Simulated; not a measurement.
Consider In2S3 (alpha (ferroelectric) quintuple layer).

The cell holds 5 atoms: 3 S and 2 In. Cell: a = 3.928 Å, b = 3.928 Å, c = 36.000 Å, α = 90.0°, β = 90.0°, γ = 120.0°. Vacuum lies along c.

```xyz
5
Lattice="3.9283 0.0000 0.0000 -1.9641 3.4020 0.0000 0.0000 0.0000 36.0000" Properties=species:S:1:pos:R:3
S     0.0000    0.0000   21.1939
In    0.0000    2.2680   20.0488
S     0.0000    2.2680   17.6383
In    1.9641    1.1340   16.0112
S     0.0000    0.0000   14.8061
```

The structure was relaxed with PBE. The runs that relaxed it are not among those shown.

Gaps computed with an electronic-structure code without a self-energy: PBE 1.16 eV.

Estimate the G0W0@PBE gap with 6×6×1 mesh, 572 empty bands, screening to 65 eV, PAW set soft_1 files.

About 2.32 eV: on its mesh the run moves the gap from 1.16 eV by +1.16 eV. Bands and cutoff are finite, so the gap is not at the basis limit. The miss can reach some tenths of an eV and take either sign; the mesh is an error of its own. The mesh in the plane is coarse for a sheet; gap and any exciton binding can still move on denser ones. The many-body steps are scalar-relativistic: spin-orbit coupling is not in them.

Wall times of the underlying runs (PBE, In2S3, 5 atoms, k-mesh 6×6×1, cutoff 420 eV), all on 4 threads of Arm Neoverse V2, shared host:

| run | empty bands | screening cutoff | frequencies | wall time |
| --- | --- | --- | --- | --- |
| SCF and bands | – | – | – | 7 s |
| G0W0 | 572 | 65 eV | contour deformation | 8.3 min |

[Paths, hosts, dates, memory and timing lines, banners, echoed tables and standing remarks are left out of the program output.]

[Logs are printed without paths, hosts, clocks, repeated set-up lines and the standing remarks that a program may print on its own settings, such as how far it seeks lower states.]

[Runs of the session that timed out or met a known fault of the program may be left out.]

[Cells called generated may have been cut or substituted from an entry of the Crystallography Open Database or the Materials Project.]

[Hosts, paths, dates, database ids (printed as entryN), source tags and the programs' standing remarks are cut or masked in the printed files.]
